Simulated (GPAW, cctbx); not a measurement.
# Bonding in (TiN)2(TiC)2 as X-rays see it

Question: by how much does bonding change the X-ray structure factors of (TiN)2(TiC)2, how firmly does DFT give the change, and what does a routine refinement make of it?

The cell is a (TiN)2(TiC)2 superlattice along [001] of the rock-salt type, started at the mean lattice constant and relaxed freely, with no substrate. All numbers below are calculated.

## Step 1: Find the equilibrium geometry

The density hangs on the geometry, so cell and atoms are relaxed first, with the symmetry held. The cutoff is set higher than for the density because stress converges slowly with plane waves.

Settings: GPAW 26.7.0, PBE, 900 eV, 7×7×3 k-points (along the axes of the calculation cell), Fermi–Dirac width 0.1 eV, BFGS to 0.03 eV/Å.

```text
cell
1.0
     3.037023625    0.000000000    0.000000000
     0.000000000    3.037023625    0.000000000
     0.000000000    0.000000000    8.590000000
Ti N C
4 2 2
Direct
0.500000000 0.000000000 0.875000000
0.000000000 0.500000000 0.125000000
0.500000000 0.000000000 0.375000000
0.000000000 0.500000000 0.625000000
0.000000000 0.500000000 0.875000000
0.500000000 0.000000000 0.125000000
0.000000000 0.500000000 0.375000000
0.500000000 0.000000000 0.625000000
```

```console
$ OMP_NUM_THREADS=1 mpirun -n 4 gpaw python run.py > gpaw.log
```

```text
BFGS:    0      -72.484889        0.571576
BFGS:    1      -72.502098        0.454167
BFGS:    2      -72.525475        0.088602
BFGS:    3      -72.525924        0.054756
BFGS:    4      -72.526114        0.050178
BFGS:    5      -72.526581        0.034896
BFGS:    6      -72.526672        0.030009
BFGS:    7      -72.526337        0.025143
cell  3.0352 3.0352 8.6022  90.00 90.00 90.00
volume 79.248 A^3, largest force 0.015 eV/A, largest stress 0.41 GPa
```

After 7 steps the volume has changed by 0.0 % and the energy by -0.041 eV; the largest stress left is 0.41 GPa. It took 3.7 min on 4 cores of Arm Neoverse V1 (shared host), peak memory 1.2 GiB.

Relaxed structure: P4/nmm (no. 129, origin choice 1), a = 3.0352 Å, b = 3.0352 Å, c = 8.6022 Å, α = 90.00°, β = 90.00°, γ = 90.00°.

| atom | mult. | x | y | z |
| --- | --- | --- | --- | --- |
| Ti1 | 2 | 1/2 | 0 | 0.8704 |
| Ti2 | 2 | 1/2 | 0 | 0.3761 |
| N1 | 2 | 0 | 1/2 | 0.8774 |
| C1 | 2 | 0 | 1/2 | 0.3726 |

## Step 2: Density and charge transfer

X-rays see the whole electron density, so the PAW density is rebuilt with its core regions. Subtracting spherical free atoms from the same code cancels the cores and leaves the deformation density Δρ, the part due to bonding.

Settings: PBE, 550 eV, 8×8×3 k-points (along the axes of the calculation cell), Fermi–Dirac width 0.1 eV; primitive cell of 8 atoms.

```console
$ OMP_NUM_THREADS=1 mpirun -n 4 gpaw python run.py > gpaw.log
```

```text
|iter:   1|       0s |  -81.537920 | +0.17 |       |
|iter:   2|       2s |  -77.704994 | -0.79 | -0.82 |
|iter:   3|       4s |  -72.812245 | +0.36 | -0.90 |
...
|iter:  12|      19s |  -71.586146c| -6.64 | -4.84c|
|iter:  13|      21s |  -71.586144c| -7.19 | -5.00c|
|iter:  14|      22s |  -71.586144c| -7.68c| -5.74c|
```

```text
grid (36, 36, 96)  electrons 114.000  moved by bonding 1.942 e
deformation density beyond 0.5 A of the nuclei: max 0.141, min -0.170 e/A^3
atom        x       y       z   Voronoi charge  moment
Ti1    0.5000  0.0000  0.8704      0.413       0.00
Ti2    0.0000  0.5000  0.1296      0.413       0.00
Ti3    0.5000  0.0000  0.3761      0.393       0.00
Ti4    0.0000  0.5000  0.6239      0.393       0.00
N 5    0.0000  0.5000  0.8774     -0.360       0.00
N 6    0.5000  0.0000  0.1226     -0.360       0.00
C 7    0.0000  0.5000  0.3726     -0.446       0.00
C 8    0.5000  0.0000  0.6274     -0.446       0.00
mean inner potential of superposed free atoms 26.057 V
total magnetic moment 0.000 muB
```

Deformation density in a plane through the shortest contact of the Ti atom at the origin, in 0.01 e/Å³ (clipped at ±99); x from -1.6 to 3.7 Å, y from 2.4 down to -2.4 Å:

```text
 -1   1   9  11   .   .   9   6  -2  -2   .   .  -8   0   8  10
  3   2  10  11   .   .  10   7  -1   4   .   .  -5   1   9  10
 -7  -2   5   9  13  12   8   2  -4  -8   2   4  -8  -3   4   8
 -3  -3  -1   4   9   7   2  -1  -2   0   4   4  -1  -2   0   3
  6   0  -4  -5  -3  -4  -5  -2   3   7  10   9   6   2  -2  -4
  9   5  -2  -6   .   .  -9   1   9  11   .   .   9   7  -1  -9
 12   9   1  12   .   .  -6   5  13  12   .   .  10  10   3  -1
  9   5  -2  -6   .   .  -9   1   9  11   .   .   9   7  -1  -9
  6   0  -4  -5  -3  -4  -5  -2   3   7  10   9   6   2  -2  -4
 -3  -3  -1   4   9   7   2  -1  -2   0   4   4  -1  -2   0   3
 -7  -2   5   9  13  12   8   2  -4  -8   2   4  -8  -3   4   8
  3   2  10  11   .   .  10   7  -1   4   .   .  -5   1   9  10
 -1   1   9  11   .   .   9   6  -2  -2   .   .  -8   0   8  10
```

Atoms in or within 0.15 Å of the plane: Ti (0.0, 0.0), Ti (2.1, 2.1), Ti (2.1, -2.1), N (-0.1, 2.1), N (-0.1, -2.1), C (2.1, 0.0) Å. Dots mark points within about 0.45 Å of a nucleus; large values next to them are atomic features.

C gains most (-0.45 e) and Ti loses most (+0.40 e), in averages over each element's sites, which isn't the order of electronegativity: valence and coordination count too, and Voronoi cells cut space at the midplane whatever the atoms' sizes. Such charges fall far short of formal ones, since overlapping free atoms already put density on their neighbours. Along the shortest contact from the Ti atom at the map's origin, Ti–C at 2.09 Å, Δρ is +0.10 e/Å³ at the midpoint and highest, +0.14, 1.36 Å from Ti (points within 0.5 Å of a nucleus left out): the build-up leans to one atom, as in a polar bond or on the flank of an anion. At the midpoints of other shortest contacts it is +0.05 (Ti–N, 2.15 Å), -0.02 (N–N, 3.01 Å), -0.01 (Ti–Ti, 3.02 Å) and -0.01 (C–C, 3.04 Å) e/Å³. Point values carry grid noise of about 0.01 e/Å³. The run needed 14 iterations, 33 s.

## Step 3: Structure factors

The Fourier components of Δρ, added to those of the free atoms, give the static X-ray structure factors; the Mott–Bethe relation turns them into the Fourier components V of the potential that fast electrons feel.

```text
static structure factors of the conventional cell: F in electrons, V (Mott-Bethe) in volts
   h  k  l      d  |F| table  |F| free   |F| DFT   change   |V| free  |V| DFT  change %
   0  0  1  8.6022     0.655     0.648     0.545   -0.103     0.362    0.079    -78.1
   0  0  2  4.3011     1.624     1.627     1.671    0.045     0.309    0.261    -15.5
   0  0  3  2.8674     3.385     3.346     3.217   -0.129     0.221    0.282     27.8
   1  0  1  2.8623     0.448     0.417     0.338   -0.079     0.182    0.145    -20.5
   1  0  2  2.4799    47.798    47.610    46.203   -1.407     5.095    5.595      9.8
   0  0  4  2.1505    74.476    74.281    74.725    0.444    10.528   10.409     -1.1
   1  1  0  2.1462    74.639    74.444    74.927    0.483    10.538   10.410     -1.2
   1  0  3  2.0844     4.059     4.030     4.112    0.082     0.421    0.400     -4.9
   1  1  1  2.0824     0.662     0.642     0.711    0.069     0.020    0.037        -
   1  1  2  1.9204     1.231     1.228     1.222   -0.007     0.147    0.148      1.0
   1  0  4  1.7547     2.523     2.518     2.481   -0.037     0.273    0.280      2.4
   0  0  5  1.7204     1.903     1.908     1.693   -0.215     0.200    0.237     18.4
   1  1  3  1.7182     2.656     2.641     2.623   -0.018     0.200    0.203      1.5
   1  1  4  1.5191    60.075    60.078    59.862   -0.216     7.149    7.178      0.4
```

The largest X-ray change is -1.41 e on 102, 3.0 % of |F|. For electrons V goes as (Z − F)/g², so a change of F counts against Z − F, which is small at low angle and wherever the atoms' terms cancel: |V| of 001 moves by -78.1 % (0.36 to 0.08 V) against -15.9 % in |F|. These compare absolute values; so weak a component may also change sign. The tabulated Hartree–Fock atoms differ from the free DFT atoms by up to 0.19 e, so the choice of reference atom matters too.

## Step 4: Which functional?

The same geometry is run with other functionals, to see whether the bonding signal is larger than the spread between approximations. Free atoms are LDA for LDA and PBE otherwise; meta-GGAs and hybrids keep PBE cores. Any other changed setting is in the row's label.

```csv
run,ΔF 102 (e),ΔF 110 (e),ΔF 004 (e),q(C) (e),moved (e),time
PBE,-1.407,+0.483,+0.444,-0.446,1.942,33 s
LDA,-1.366,+0.476,+0.439,-0.429,1.878,32 s
r2SCAN,-1.552,+0.519,+0.477,-0.496,2.164,85 s
```

At the base's settings ΔF(102) spans -1.552 to -1.366 e, a spread of 13 % of the PBE value; over the three listed reflections the spread is at most 13 %, so sign and size hold across the functionals. Times are from shared hosts.

## Step 5: Refining ordinary atoms against data with bonding

Routine crystallography fits spherical atoms. To see the bias, intensities are simulated from tabulated atoms plus the DFT change ΔF, so that bonding alone can misfit (2542 reflections of the full sphere, merged to the counts below, to 0.5 Å, 1.5 % proportional noise plus counting noise, assumed isotropic U as listed, Δρ smeared by the mean U) and refined with cctbx over different ranges.

```
                    range  data      R1  GooF  U Ti1 (true 0.0052)  U Ti2 (true 0.0052)  U N1 (true 0.0072)  U C1 (true 0.0074)  largest shift (Å)  Δρ max, min (e/Å³)
                 all data   240  0.0073  1.25               0.0051               0.0051              0.0072              0.0074             0.0006         0.30, -0.25
 low resolution, d > 0.84    63  0.0086  1.79               0.0046               0.0046              0.0074              0.0075             0.0009         0.19, -0.17
     high order, d < 0.75   157  0.0061  0.95               0.0052               0.0052              0.0072              0.0074             0.0010         0.25, -0.13
occupancies free, d > 0.7   100  0.0077  1.51               0.0051               0.0051              0.0082              0.0084             0.0003         0.19, -0.15
```

With all data GooF is 1.25, diluted by the many high-angle data; the misfit shows at low resolution; the top residual peak, near noise level, lies 0.65 Å from C and 1.52 Å from Ti. No U is off by more than 3 s.u. at low resolution. With Ti1 held at 1 and the scale free, the other occupancies refine to Ti2 1.000(0.002), N1 1.027(0.010) and C1 1.029(0.012), within three s.u. of full.

## Step 6: Answer

Bonding moves 1.94 e in the primitive cell of (TiN)2(TiC)2 and changes the structure factors of the conventional cell in the table above by at most 1.41 e (102, 3.0 %), and among reflections above 2 % of the strongest by up to 11.3 % (005). The shortest bond, Ti–C, has Δρ = +0.10 e/Å³ at its midpoint, on a slope that rises towards one atom. At the base's settings ΔF(102) spans -1.552 to -1.366 e, a spread of 13 % of the PBE value; over the three listed reflections the spread is at most 13 %, so sign and size hold across the functionals. With all data GooF is 1.25, diluted by the many high-angle data. Limits: static density, frozen cores, no spin–orbit coupling; no Hubbard U on Ti.

[Outputs are excerpts: Python notices, other lines and further rows are left out; steps that failed or that the build refused (PBEsol, TPSS) are not shown.]

[Logs are printed without paths, hosts, clocks, repeated set-up lines and the standing remarks that a program may print on its own settings, such as how far it seeks lower states.]
